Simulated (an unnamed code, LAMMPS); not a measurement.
# Charge trapping in glassy 75Sc2O3-25SiO2 (mol %) (72 atoms), part 2 of 4

Aim: add and remove one electron in glassy 75Sc2O3-25SiO2 (mol %) (72 atoms), with atoms held and relaxed, and read trapping energy and localisation.

unnamed code; Kohn-Sham DFT, PBE, PAW (set soft_1), plane waves.

The cell: 24 Sc, 4 Si and 44 O. The quench rate of 5 K/ps is orders of magnitude faster than experiment. The network of bonds at the start is that of the classical potential that made the cell. Only the Γ point is sampled, in a cell whose shortest periodic width is 10 Å.

So far. Step 2 (Single point at the start): The r.m.s. force at the start is 1.0 eV/Å. Step 3 (Relaxation): The relaxation converged after 8 steps, 4.75 eV below its start, with a largest force component of 0.035 eV/Å.

### Step 4. Single point at the relaxed geometry

The electronic structure is read at the final geometry, in a run of its own.

Contents of input.yaml:

```yaml
crystal:
  lattice:
    - [9.73579, 0.0, 0.0]
    - [0.0, 9.73579, 0.0]
    - [0.0, 0.0, 9.73579]
  atoms:
    - { symbol: Sc, position: [0.30207, 0.62524, 0.13071] }
    - { symbol: Sc, position: [0.84082, 0.9496, 0.98473] }
    - { symbol: Sc, position: [0.83807, 0.67517, 0.43] }
    - { symbol: Sc, position: [0.04304, 0.19721, 0.04522] }
    - { symbol: Sc, position: [0.65555, 0.36547, 0.38778] }
    - { symbol: Sc, position: [0.31516, 0.9916, 0.14583] }
    [... 60 atom lines left out ...]
    - { symbol: O, position: [0.98455, 0.20395, 0.45034] }
    - { symbol: O, position: [0.00433, 0.97334, 0.59411] }
    - { symbol: O, position: [0.42026, 0.79842, 0.19885] }
    - { symbol: O, position: [0.09144, 0.72143, 0.16684] }
    - { symbol: O, position: [0.48702, 0.62023, 0.00184] }
    - { symbol: O, position: [0.4491, 0.1046, 0.26471] }
kpoints:
  mp_grid: { grid: [1, 1, 1] }
hamiltonian:
  xc: pbe
  pseudopotentials: { kind: paw, paw: { folder: soft_1 } }
scf:
  occupations: { method: fixed }
output:
  forces: true
  stress: true
  populations: true
  dos:
    method: { smearing: { sigma: 0.1 } }
    de: 0.1
    projected: { site_lists: { O: [O], Sc: [Sc], Si: [Si] } }
  eigenvalues: true
  write_density: true
  write_potential: true
  volumetric_format: npy
```

Launch:

```console
dft run input.yaml --threads 4 --pin off --max-ram 8192MiB --backend cpu --events-out ev --progress --plain --runs-dir out
```

Numbers of over 12 decimals in the logs are rounded to 6 here.

The program printed:

```text
[...]
Crystal: 72 atoms, lattice volume = 922.813 Å³
Basis set: ecut = 420 eV, 17941 PW (Γ), exchange–correlation on 144×144×144 points (8 copies of the dense FFT grid, shifted against one another)
Bands: 344, of which v1, the nominal top of the filled ones, is band 272 counted from 1 (271 counted from 0)
Symmetry: 1 space group operations
[...]
k-points: 1
[...]
SCF iter   1: F=—  HF=-78915.661903 eV  |F-HF|=—  |Δ(HF+E_count)|=         —  Δρ=6.12e-2  dr2=7.55e1  ethr=3.10e-3  ⟨swp⟩=3.0  Hψ=1106  notcnv=0  defer=66
[...]
SCF iter  14: F=-78898.042140 eV  HF=-78898.042140 eV  |F-HF|=1.87e-8  |Δ(HF+E_count)|=   1.15e-7  Δρ=2.45e-6  dr2=7.62e-8  ethr=1.84e-11  ⟨swp⟩=21.0  Hψ=3058  notcnv=0
SCF 1 converged in 14 iterations: F = -78898.042140 eV  dr2 = 7.62e-8
[...]
SCF converged after 14 iterations
Free energy (F): -78898.042140 eV
[...]
Internal energy: -78898.042140 eV  (E = F + TS)
E sigma→0 (E₀):  -78898.042140 eV
Fermi energy:    6.792600 eV
[...]
--- Forces (eV/Å), atoms counted from 1 ---
  atom   1  Sc     0.00096330    -0.02226996     0.01167183
  atom   2  Sc     0.01758084    -0.03559194     0.00171843
  atom   3  Sc     0.00097854    -0.00680738    -0.00049198
  atom   4  Sc     0.00962793    -0.00481591     0.01510449
  atom   5  Sc     0.00613111    -0.00738331     0.01464658
  atom   6  Sc    -0.00426009     0.00805683    -0.00257194
  atom   7  Sc     0.01746462     0.00914670     0.00718340
  atom   8  Sc    -0.00692016    -0.00876357     0.02831033
  atom   9  Sc    -0.00457668     0.01965183    -0.01182647
  atom  10  Sc    -0.01545806     0.00091438     0.00543705
  atom  11  Sc    -0.02118414    -0.01774159    -0.00389790
  atom  12  Sc    -0.01799434     0.01372780     0.00427064
  atom  13  Sc     0.02818703    -0.00540447     0.01978879
  atom  14  Sc     0.00141682    -0.00618055    -0.01228462
[...]
atom  71  O      0.00619483     0.00616918    -0.00198475
  atom  72  O      0.01408001    -0.00134457    -0.01370137
  max |Σ_I F_I| component: 9.45e-5 eV/Å
--- Stress (GPa, compression-positive) ---
       -1.906379       1.178198       1.651448
        1.178198      -1.429660      -2.092007
        1.651448      -2.092007      -0.279012
  P = ⅓ Tr σ = -1.2050 GPa (-12.050 kbar)
--- Band table (eV) ---
[...]
--- Löwdin populations: 72 sites ---
  site symbol       q [e]
     0     Sc      9.8120
     1     Sc      9.9031
     2     Sc      9.7650
[...]
71      O      6.7134
  spilling = 0.004622 (of n_electrons = 544.000000)
```

The job ended after 17 s (4 threads of Arm Neoverse V2, shared host; peak memory 1.2 GiB).

Read from the output:

```yaml
free_energy: -78898.0421 eV
free_energy_per_atom: -1095.8061 eV/atom
scf_cycles: 14
pressure: -1.205 GPa
r_m_s_force_component: 0.01353 eV/Å
longest_force: 0.05221 eV/Å
fermi_energy: 6.793 eV
spacing_of_highest_filled_and_lowest_empty_level: 3.699 eV
spilling_of_the_projection: 0.004622
```

Löwdin charges by element and coordination (they lack the spilled electrons, 0.035 e an atom on average):

```csv
element,coordination,atoms,mean charge (e),spread,least,most
O,all,44,-0.719,0.0382,-0.796,-0.615
O,2,1,-0.748,0,-0.748,-0.748
O,3,24,-0.721,0.0481,-0.796,-0.615
O,4,18,-0.713,0.0195,-0.747,-0.671
O,5,1,-0.736,0,-0.736,-0.736
Sc,all,24,1.16,0.0413,1.09,1.25
Sc,4,1,1.16,0,1.16,1.16
Sc,5,9,1.17,0.0457,1.10,1.25
Sc,6,12,1.16,0.0362,1.09,1.22
Sc,7,2,1.17,0.048,1.12,1.22
Si,all,4,1.55,0.0147,1.53,1.56
```

Density of states as counts of states in windows of 1 eV (from the Fermi level), total and the larger projections:

```csv
from (eV),to (eV),total,O p,Sc d
-14,-7,0.0,0.0,0.0
-7,-6,8.0,5.0,0.4
-6,-5,0.0,0.0,0.0
-5,-4,23.8,17.6,2.0
-4,-3,40.0,31.0,6.2
-3,-2,71.5,57.2,11.2
-2,-1,72.7,62.2,8.2
-1,0,46.3,42.4,2.8
0,1,1.7,1.5,0.1
1,3,0.0,0.0,0.0
3,4,7.6,0.5,6.5
4,5,60.4,4.5,52.1
```

With fixed occupations the program's Fermi level is the highest filled level; weight inside the gap is the broadening of levels at its edges.

Between -26 and -14 eV lie 124 more states.

The stored curve holds about 388 of the 544 electrons; the rest, give or take the few that broadening carries across the Fermi level, lie in deeper levels below its range.

The levels nearest the highest filled one (over half full), pooled over k-points and spins:

```csv
level less the highest filled one (eV),occupation
-0.441,2
-0.382,2
-0.181,2
-0.0623,2
-0.0386,2
0,2
3.70,0
3.88,0
3.92,0
4.02,0
4.07,0
4.09,0
```

Valence density in the bc plane at fractional x = 0.004, with atoms of Sc and Si and O within 0.2 Å of it. It is the smooth field of the valence electrons, not physical close to the nuclei.

Values in e/Å³, 13 rows by 16 columns, each cell a mean:
```
0.0 0.1 0.3 0.5 0.2 1.0 4.3 2.2 0.4 3.0 5.4 1.5 1.0 1.2 0.3 0.1
0.0 0.0 0.1 0.1 0.1 0.1 0.3 0.3 0.4 0.7 0.5 0.4 1.7 2.2 0.4 0.0
0.0 0.0 0.1 0.1 0.1 0.0 0.1 0.2 2.0 3.9 0.9 0.4 0.9 0.5 0.1 0.0
0.1 0.1 0.5 0.7 0.2 0.1 0.1 0.2 1.1 2.0 0.7 2.6 6.5 2.3 0.2 0.2
1.7 0.4 1.6 1.9 0.3 0.1 0.1 0.1 0.1 0.1 0.2 1.5 3.8 1.3 0.7 3.1
2.5 0.3 0.4 0.5 0.2 0.1 0.1 0.0 0.1 0.3 1.5 1.3 0.3 0.1 0.9 4.8
0.3 0.2 1.4 3.6 1.1 0.2 0.1 0.1 0.1 0.6 4.2 3.2 0.4 0.1 0.2 0.4
0.1 0.1 1.4 3.8 1.4 0.3 0.2 0.2 0.1 0.2 0.6 0.5 0.1 0.1 0.1 0.1
0.0 0.0 0.1 0.3 0.4 0.2 0.3 0.2 0.0 0.0 0.0 0.1 0.1 0.4 0.4 0.1
0.1 0.0 0.0 0.2 0.7 0.7 0.2 0.1 0.0 0.0 0.1 0.2 0.3 0.4 0.3 0.2
1.3 0.2 0.1 0.3 0.9 0.7 0.1 0.0 0.0 0.0 0.2 0.5 0.5 0.3 0.6 1.8
4.0 0.5 1.0 2.0 0.6 0.2 0.2 0.1 0.1 0.1 0.3 0.3 0.2 0.2 0.8 4.9
0.7 0.3 2.3 4.5 1.1 0.9 3.4 1.8 0.4 2.6 4.8 1.2 0.1 0.1 0.2 0.8
```
Columns run along b (9.7 Å), rows up along c (9.7 Å). Atoms in or near the plane, at fractional coordinates: Sc at (0.63, 0.99), Sc at (0.77, 0.70), Si at (0.34, 0.36), O at (0.67, 0.50), O at (0.41, 0.98), O at (0.98, 0.11), O at (0.20, 0.45), O at (0.97, 0.59).

Electrostatic potential energy in the bc plane at fractional x = 0.004, with atoms of Sc and Si and O within 0.2 Å of it. With pseudopotentials it is smooth inside the atoms' cores, unlike the true potential.

Ten even steps from '0' (-35 eV) to '9' (13 eV), each cell a mean:
```
998764578610277300048899999
999888899954798521267437999
999999999999999876787326999
999999999999998678998668999
999999999999994127887789999
999888899999983127752247999
998755689999997568610015899
998522479999999998610016898
388522479999999999752247842
168755689999999999887789710
389888899999999995368999842
899975689999999971028999998
999830158888999983149999999
999941144347899998789999999
999986542324899999999999999
999999842423899999999988889
999999963226899999999864578
999999987678999999998621148
999999976899999999998612148
699999988999999999998742354
159876789999999999999887730
158631268999999877889999830
588500047976898632368999985
998510158610387300048999999
```
Columns run along b (9.7 Å; values clipped at the 3rd and 97th percentile), rows up along c (9.7 Å). Atoms in or near the plane, at fractional coordinates: Sc at (0.63, 0.99), Sc at (0.77, 0.70), Si at (0.34, 0.36), O at (0.67, 0.50), O at (0.41, 0.98), O at (0.98, 0.11), O at (0.20, 0.45), O at (0.97, 0.59).

Filled and empty levels are parted by 3.70 eV (at Γ alone); a semilocal functional tends to put such gaps too low. In a disordered cell it changes from sample to sample, and tail or defect levels can set it. Mean Löwdin charges: O -0.72, Sc +1.16, Si +1.55 e (they miss 0.46 % of the electrons, so they add up to more than the cell's charge). The largest share in the top eV of filled states is O p (92 % of the projected weight), and in the lowest eV of empty states Sc d (88 % of the projected weight).

### Step 5. An extra electron, atoms held

The electron count changes by one with the atoms held: a vertical process, on a uniform background, with spin and a narrow Fermi–Dirac smearing. Its energy against the neutral cell hangs on the program's zero of potential.

Contents of input.yaml:

```yaml
crystal:
  lattice:
    - [9.73579, 0.0, 0.0]
    - [0.0, 9.73579, 0.0]
    - [0.0, 0.0, 9.73579]
  atoms:
    [... the 72 atom lines of step 4 ...]
total_charge: -1
kpoints:
  mp_grid: { grid: [1, 1, 1] }
hamiltonian:
  xc: pbe
  pseudopotentials: { kind: paw, paw: { folder: soft_1 } }
scf:
  occupations: { method: fermi_dirac, width: 0.01 }
  lower_state_search: "off"
output:
  forces: true
  stress: true
  populations: true
  dos:
    method: { smearing: { sigma: 0.15 } }
    de: 0.1
    projected: { site_lists: { O: [O], Sc: [Sc], Si: [Si] } }
  eigenvalues: true
  write_density: true
  write_potential: true
  volumetric_format: npy
magnetization:
  spin_polarized: true
  initial_magnetization: 1
```

The program printed:

```text
[...]
Crystal: 72 atoms, lattice volume = 922.813 Å³
Basis set: ecut = 420 eV, 17941 PW (Γ), exchange–correlation on 144×144×144 points (8 copies of the dense FFT grid, shifted against one another)
Bands: 345, of which v1, the nominal top of the filled ones, is band 273 counted from 1 (272 counted from 0)
Symmetry: 1 space group operations
[...]
k-points: 1
[...]
Starting moments: Σ|m| = 1 μB on 72 of 72 sites
[...]
SCF iter   1: F=—  HF=-78904.957754 eV  |F-HF|=—  |Δ(HF+E_count)|=         —  Δρ=3.05e-2 (↑3.05e-2 ↓2.98e-2)  dr2=7.70e1  dr2_m=7.88e-2  M=1.000 μB ∫|m|=1.046 μB  β_m=1.00  ethr=3.10e-3  ⟨swp⟩=4.0  Hψ=2452  notcnv=0  defer=75
[...]
spin=Collinear: Resta preconditioning applied to the charge; magnetization (m = ρ↑ − ρ↓) channel mixes plain (no charge-response kernel on spin).
SCF iter   2: F=—  HF=-78895.924324 eV  |F-HF|=—  |Δ(HF+E_count)|=         —  Δρ=2.12e-2 (↑2.11e-2 ↓2.12e-2)  dr2=3.87e1  dr2_m=2.87e-3  M=1.000 μB ∫|m|=1.074 μB  β_m=0.30  ethr=3.10e-3  ⟨swp⟩=2.0  Hψ=1072  notcnv=0  defer=132
[...]
SCF iter   7: F=—  HF=-78887.487984 eV  |F-HF|=—  |Δ(HF+E_count)|=   4.93e-2  Δρ=1.22e-3 (↑1.07e-3 ↓1.22e-3)  dr2=3.14e-2  dr2_m=3.08e-3  M=0.996 μB ∫|m|=1.089 μB  β_m=0.30  ethr=2.35e-5  ⟨swp⟩=4.5  Hψ=986  notcnv=0  defer=125
[...]
spin-set hold released at iteration 7 (site moments contracting): the magnetisation degrees of freedom join the quasi-Newton model from the next iteration; the mixer history was flushed
SCF iter   8: F=—  HF=-78887.496082 eV  |F-HF|=—  |Δ(HF+E_count)|=   8.10e-3  Δρ=8.93e-4 (↑8.35e-4 ↓8.93e-4)  dr2=1.94e-2  dr2_m=1.95e-3  M=0.997 μB ∫|m|=1.096 μB  β_m=0.65  ethr=5.77e-6  ⟨swp⟩=4.5  Hψ=591  notcnv=0  defer=125
SCF iter   9: F=—  HF=-78887.514228 eV  |F-HF|=—  |Δ(HF+E_count)|=   1.81e-2  Δρ=2.84e-4 (↑2.84e-4 ↓2.33e-4)  dr2=3.75e-3  dr2_m=2.81e-5  M=0.998 μB ∫|m|=1.117 μB  β_m=0.68  ethr=3.56e-6  ⟨swp⟩=8.5  Hψ=1320  notcnv=0  defer=119
[...]
SCF iter  16: F=—  HF=-78887.518405 eV  |F-HF|=—  |Δ(HF+E_count)|=   1.08e-7  Δρ=1.59e-6 (↑1.59e-6 ↓1.44e-6)  dr2=1.47e-7  dr2_m=1.03e-9  M=0.998 μB ∫|m|=1.122 μB  β_m=0.78  ethr=9.60e-11  ⟨swp⟩=2.5  Hψ=953  notcnv=0  defer=119
SCF iter  17: F=-78887.518405 eV  HF=-78887.518405 eV  |F-HF|=1.46e-11  |Δ(HF+E_count)|=   4.16e-8  Δρ=7.62e-7 (↑7.62e-7 ↓7.45e-7)  dr2=2.59e-8  dr2_m=4.47e-10  M=0.998 μB ∫|m|=1.122 μB  ethr=1.83e-11  ⟨swp⟩=24.5  Hψ=5455  notcnv=0
SCF 1 converged in 17 iterations: F = -78887.518405 eV  dr2 = 2.59e-8
[...]
SCF converged after 17 iterations
Magnetization: 0.9984 μB (272.9992 up, 272.0008 down)
Absolute magnetization: 1.1211 μB (∫|ρ↑−ρ↓|, with the PAW one-centre terms)
[...]
Per-site moments (μB) at R_I (Å): [(0.015451, 0.817033), (0.021235, 0.813279), (0.00806374, 0.802606), (0.033772, 0.810748), (0.032185, 0.826817), [...]
Free energy (F): -78887.518405 eV
[...]
Internal energy: -78887.517618 eV  (E = F + TS)
E sigma→0 (E₀):  -78887.518012 eV
Entropy (-TS):   -0.000787 eV (-0.011 meV/atom)
Fermi energy:    10.594910 eV
[...]
Σ components = -78887.518405   (vs F -78887.518405, Δ=0.00e0)
--- Forces (eV/Å), atoms counted from 1 ---
  atom   1  Sc     0.01847594    -0.12687793    -0.13871543
  atom   2  Sc     0.00238555     0.02946365    -0.05390848
  atom   3  Sc    -0.05326831    -0.08257765    -0.10543003
  atom   4  Sc    -0.38850430     0.13441315    -0.23331972
[...]
atom  72  O     -0.20535536    -0.01638339     0.13401260
  max |Σ_I F_I| component: 6.09e-5 eV/Å
--- Stress (GPa, compression-positive) ---
       -2.212261       1.093358       1.638348
        1.093357      -1.959590      -2.032859
        1.638348      -2.032859      -0.699371
  P = ⅓ Tr σ = -1.6237 GPa (-16.237 kbar)
--- Band table (eV) ---
[...]
--- Löwdin populations: 72 sites ---
  site symbol       q [e]    m [muB]
     0     Sc      9.8372     0.0300
     1     Sc      9.9416     0.0562
     2     Sc      9.7862     0.0209
[...]
71      O      6.7194     0.0005
  spilling = 0.004666 (of n_electrons = 545.000000)
```

It took 36 s on 4 threads; peak memory 2 GiB; 2.3 min of CPU time.

An extra electron, atoms held: the energy stands 10.5 eV above that of the reference, with a moment of 1.00 μB.

The levels nearest the highest filled one (over half full), pooled over k-points and spins:

```csv
level less the highest filled one (eV),occupation
-3.79,1
-3.71,1
-3.71,1
0,0.994
0.103,0.005
0.124,0.001
0.138,0
0.147,0
```

Spin density in the bc plane at fractional x = 0.004, with atoms of Sc and Si and O within 0.2 Å of it.

Ten even steps from '0' (-0.94 × 1e-2 e/Å³) to '9' (3.08 × 1e-2 e/Å³), each cell a mean:
```
334552222210122278422222222
333332222221122354222222222
233322222222222232222212222
222222222222222222222222222
222222222222221112222222222
222222222222221012223222222
222332222222222122223322222
222222222222222222233322222
322222222222222222222322223
222222222222222222222222223
222222222222222222222222222
222222222222222222122222222
222222222222222222222222222
222222222222222222222222222
222222222222222222222222222
222222222222222222222222222
222222222222222222222222222
222222222222222222222222222
222222222222222222222222222
222222222222222222222222222
322222222222222222222222222
322222322222222222222222222
223567932222222223322222222
234795632101222248622222222
```
Columns run along b (9.7 Å), rows up along c (9.7 Å). Atoms in or near the plane, at fractional coordinates: Sc at (0.63, 0.99), Sc at (0.77, 0.70), Si at (0.34, 0.36), O at (0.67, 0.50), O at (0.41, 0.98), O at (0.98, 0.11), O at (0.20, 0.45), O at (0.97, 0.59).

### Step 6. An extra electron, atoms relaxed

The atoms now respond to the charge; the energy gained comes from screening by the atoms, from trapping if the charge localises, and from any strain left in the reference.

input.yaml, the sections that differ from step 5:

```yaml
output:
  forces: true
relax:
  f_tol: 0.05
  max_steps: 90
# crystal, total_charge, kpoints, hamiltonian, scf, magnetization: as in step 5
```

The program printed:

```text
[...]
Crystal: 72 atoms, lattice volume = 922.813 Å³
Basis set: ecut = 420 eV, 17941 PW (Γ), exchange–correlation on 144×144×144 points (8 copies of the dense FFT grid, shifted against one another)
Bands: 345, of which v1, the nominal top of the filled ones, is band 273 counted from 1 (272 counted from 0)
Symmetry: 1 space group operations
[...]
k-points: 1
[...]
Starting moments: Σ|m| = 1 μB on 72 of 72 sites
[...]
SCF iter   1: F=—  HF=-78904.957754 eV  |F-HF|=—  |Δ(HF+E_count)|=         —  Δρ=3.05e-2 (↑3.05e-2 ↓2.98e-2)  dr2=7.70e1  dr2_m=7.88e-2  M=1.000 μB ∫|m|=1.046 μB  β_m=1.00  ethr=3.10e-3  ⟨swp⟩=4.0  Hψ=2452  notcnv=0  defer=75
[...]
SCF iter  13: F=-78887.518402 eV  HF=-78887.518403 eV  |F-HF|=1.43e-6  |Δ(HF+E_count)|=   3.13e-6  Δρ=1.38e-5 (↑1.38e-5 ↓1.25e-5)  dr2=6.69e-6  dr2_m=1.94e-7  M=0.998 μB ∫|m|=1.123 μB  ethr=1.01e-8  ⟨swp⟩=4.0  Hψ=1512  notcnv=0
SCF 1 converged in 13 iterations: F = -78887.518402 eV  dr2 = 6.69e-6
[...]
relax step   1: F+E_penalty+E_count = -78887.51840189 eV  Δ(F+E_penalty+E_count) = +0.000e0 eV  max|allowed force component| = 5.079e-1 eV/Å  Δτ_max = 0.0000 Å  (13 SCF iters, dr2 threshold 6.25e-5 eV, accepted)
[...]
relax step   2: F+E_penalty+E_count = -78887.59423715 eV  Δ(F+E_penalty+E_count) = -7.584e-2 eV  max|allowed force component| = 1.822e-1 eV/Å  Δτ_max = 0.0429 Å  (6 SCF iters, dr2 threshold 1.61e-5 eV, accepted)
[...]
relax step   3: F+E_penalty+E_count = -78887.61453250 eV  Δ(F+E_penalty+E_count) = -2.030e-2 eV  max|allowed force component| = 1.311e-1 eV/Å  Δτ_max = 0.0243 Å  (9 SCF iters, accepted)
[...]
relax step   4: F+E_penalty+E_count = -78887.59178451 eV  Δ(F+E_penalty+E_count) = +2.275e-2 eV  max|allowed force component| = 6.424e-1 eV/Å  Δτ_max = 0.1094 Å  (10 SCF iters, rejected (line search))
[...]
relax step   5: F+E_penalty+E_count = -78887.62235922 eV  Δ(F+E_penalty+E_count) = -7.827e-3 eV  max|allowed force component| = 9.636e-2 eV/Å  Δτ_max = 0.0252 Å  (9 SCF iters, accepted)
[...]
relax step   6: F+E_penalty+E_count = -78887.62434785 eV  Δ(F+E_penalty+E_count) = -1.989e-3 eV  max|allowed force component| = 4.019e-2 eV/Å  Δτ_max = 0.0382 Å  (6 SCF iters, dr2 threshold 4.81e-6 eV, accepted)
[...]
relax step   7: F+E_penalty+E_count = -78887.62434969 eV  Δ(F+E_penalty+E_count) = -1.838e-6 eV  max|allowed force component| = 4.015e-2 eV/Å  Δτ_max = 0.0000 Å  (4 SCF iters, accepted)
NSCF: frozen V_eff on 1 k-points
the band table was solved once a step of the walk had ended and its energy, with any forces and stress, was formed, with the checks that follow a solve (2950 applications of the Hamiltonian). They found nothing against the state; the energy, forces and stress were not computed again (output.eigenvalues in the input reference)
SCF converged after 4 iterations
Magnetization: 0.9998 μB (272.9999 up, 272.0001 down)
Absolute magnetization: 1.1230 μB (∫|ρ↑−ρ↓|, with the PAW one-centre terms)
[...]
Per-site moments (μB) at R_I (Å): [(0.00941666, 0.814483), (0.020687, 0.812847), (0.00456805, 0.804267), (0.042649, 0.819437), (0.020901, 0.831118), [...]
Free energy (F): -78887.624350 eV
[...]
Internal energy: -78887.624330 eV  (E = F + TS)
E sigma→0 (E₀):  -78887.624340 eV
Entropy (-TS):   -0.000020 eV (-0.000 meV/atom)
Fermi energy:    10.429860 eV
[...]
--- Forces (eV/Å), atoms counted from 1 ---
  atom   1  Sc     0.01167821    -0.00471111    -0.02630313
  atom   2  Sc    -0.00486134    -0.01159321    -0.00591203
  atom   3  Sc    -0.00827369    -0.00002330    -0.00492337
  atom   4  Sc    -0.00293693     0.01499911    -0.00154824
  atom   5  Sc    -0.00563870     0.00032300    -0.00692314
  atom   6  Sc    -0.00547093     0.00085461    -0.01562357
  atom   7  Sc     0.00440891    -0.00693519     0.00043662
  atom   8  Sc     0.00612024    -0.00949868    -0.00793160
  atom   9  Sc    -0.02167899     0.00085328     0.00779375
  atom  10  Sc     0.01337904    -0.00549348    -0.01355805
  atom  11  Sc     0.00332722    -0.00362585     0.01668414
  atom  12  Sc     0.00031318     0.00097169     0.00037441
  atom  13  Sc     0.00716272    -0.00001127     0.00369915
  atom  14  Sc    -0.00370118     0.01178565     0.00038675
[...]
atom  71  O     -0.00318678     0.00107651    -0.00144863
  atom  72  O      0.00029813     0.00601987     0.01009308
  max |Σ_I F_I| component: 7.48e-5 eV/Å
--- Band table (eV) ---
[...]
--- Relaxed structure (7 steps of the walk, 6 accepted, 0 SCFs on fresh bases) ---
  F+E_penalty+E_count = -78887.62434969 eV   max|allowed force component| = 4.015e-2 eV/Å
  atoms:
    - { symbol: Sc, position: [0.300758, 0.625762, 0.130130] }
    - { symbol: Sc, position: [0.840455, 0.949787, 0.983990] }
    - { symbol: Sc, position: [0.839461, 0.674694, 0.429094] }
    - { symbol: Sc, position: [0.041900, 0.197700, 0.042924] }
[...]
- { symbol: O, position: [0.448603, 0.105604, 0.266377] }
```

Run time: 1.8 min. Hardware: 4 threads; peak memory 2 GiB.

The relaxation converged after 7 steps, 0.106 eV below its start, with a largest force component of 0.040 eV/Å.

An extra electron, atoms relaxed: the energy stands 10.4 eV above that of the reference, with a moment of 1.00 μB.

(Continued in part 3 of 4.)

[Logs are printed without paths, hosts, clocks, repeated set-up lines and the standing remarks that a program may print on its own settings, such as how far it seeks lower states.]

[Hosts, paths, dates, database ids (printed as entryN), source tags and the programs' standing remarks are cut or masked in the printed files.]
